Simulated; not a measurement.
Entries from a set of simulations; values are calculated unless marked as measured.

```cif
data_sn2te2ausi
_symmetry_space_group_name_H-M 'Cm'
_symmetry_Int_Tables_number 8
_cell_length_a 15.2828
_cell_length_b 4.3536
_cell_length_c 7.4189
_cell_angle_alpha 90.000
_cell_angle_beta 95.551
_cell_angle_gamma 90.000
_cell_volume 491.30
loop_
_atom_site_label
_atom_site_type_symbol
_atom_site_symmetry_multiplicity
_atom_site_Wyckoff_symbol
_atom_site_fract_x
_atom_site_fract_y
_atom_site_fract_z
_atom_site_occupancy
Au1 Au 2 a 0.18665 0.50000 0.45450 1
I1 I 2 a 0.00634 0.50000 0.43397 1
Te1 Te 2 a 0.26445 0.00000 0.33925 1
Te2 Te 2 a 0.24422 0.50000 0.81736 1
Sn1 Sn 2 a 0.17219 0.00000 0.00175 1
Sn2 Sn 2 a 0.42697 0.00000 0.06270 1
S1 S 2 a 0.01248 0.00000 0.94936 1
_calc_subject 'Sn2Te2AuSI, from a guessed structure to a relaxed one'
_calc_method 'DFT, PBEsol, plane-wave PAW, files of the set soft_1, scalar-relativistic, no spin, cell and ions relaxed at zero pressure; PAW set soft_1 (and 1 further level or step)'
_calc_program 'unnamed code'
_calc_settings_of_one_run 'cutoff 420 eV, 6×6×4 k-mesh, Fermi-Dirac occupations, smearing width 0.05 eV, PAW set soft 1'
_calc_cost '2 runs, 5.5 min in all on 4 threads of Arm Neoverse V2, shared host (the runs of this entry)'
_calc_notes 'Bands cross the Fermi level, so it is a metal or semimetal at this level. Semilocal functionals can close a small real gap, so this isn’t settled for compounds with anions. Spin-orbit coupling is left out, which can matter for elements this heavy.'
_calc_space_group_relaxed 'Cm'
_calc_conventional_cell 'a = 15.283, b = 4.354, c = 7.419 Å; α = 90.0°, β = 95.6°, γ = 90.0°'
_calc_volume_per_atom '35.09 Å³ (guess 39.10)'
```

[Logs are printed without paths, hosts, clocks, repeated set-up lines and the standing remarks that a program may print on its own settings, such as how far it seeks lower states.]

[Hosts, paths, dates, database ids (printed as entryN), source tags and the programs' standing remarks are cut or masked in the printed files.]
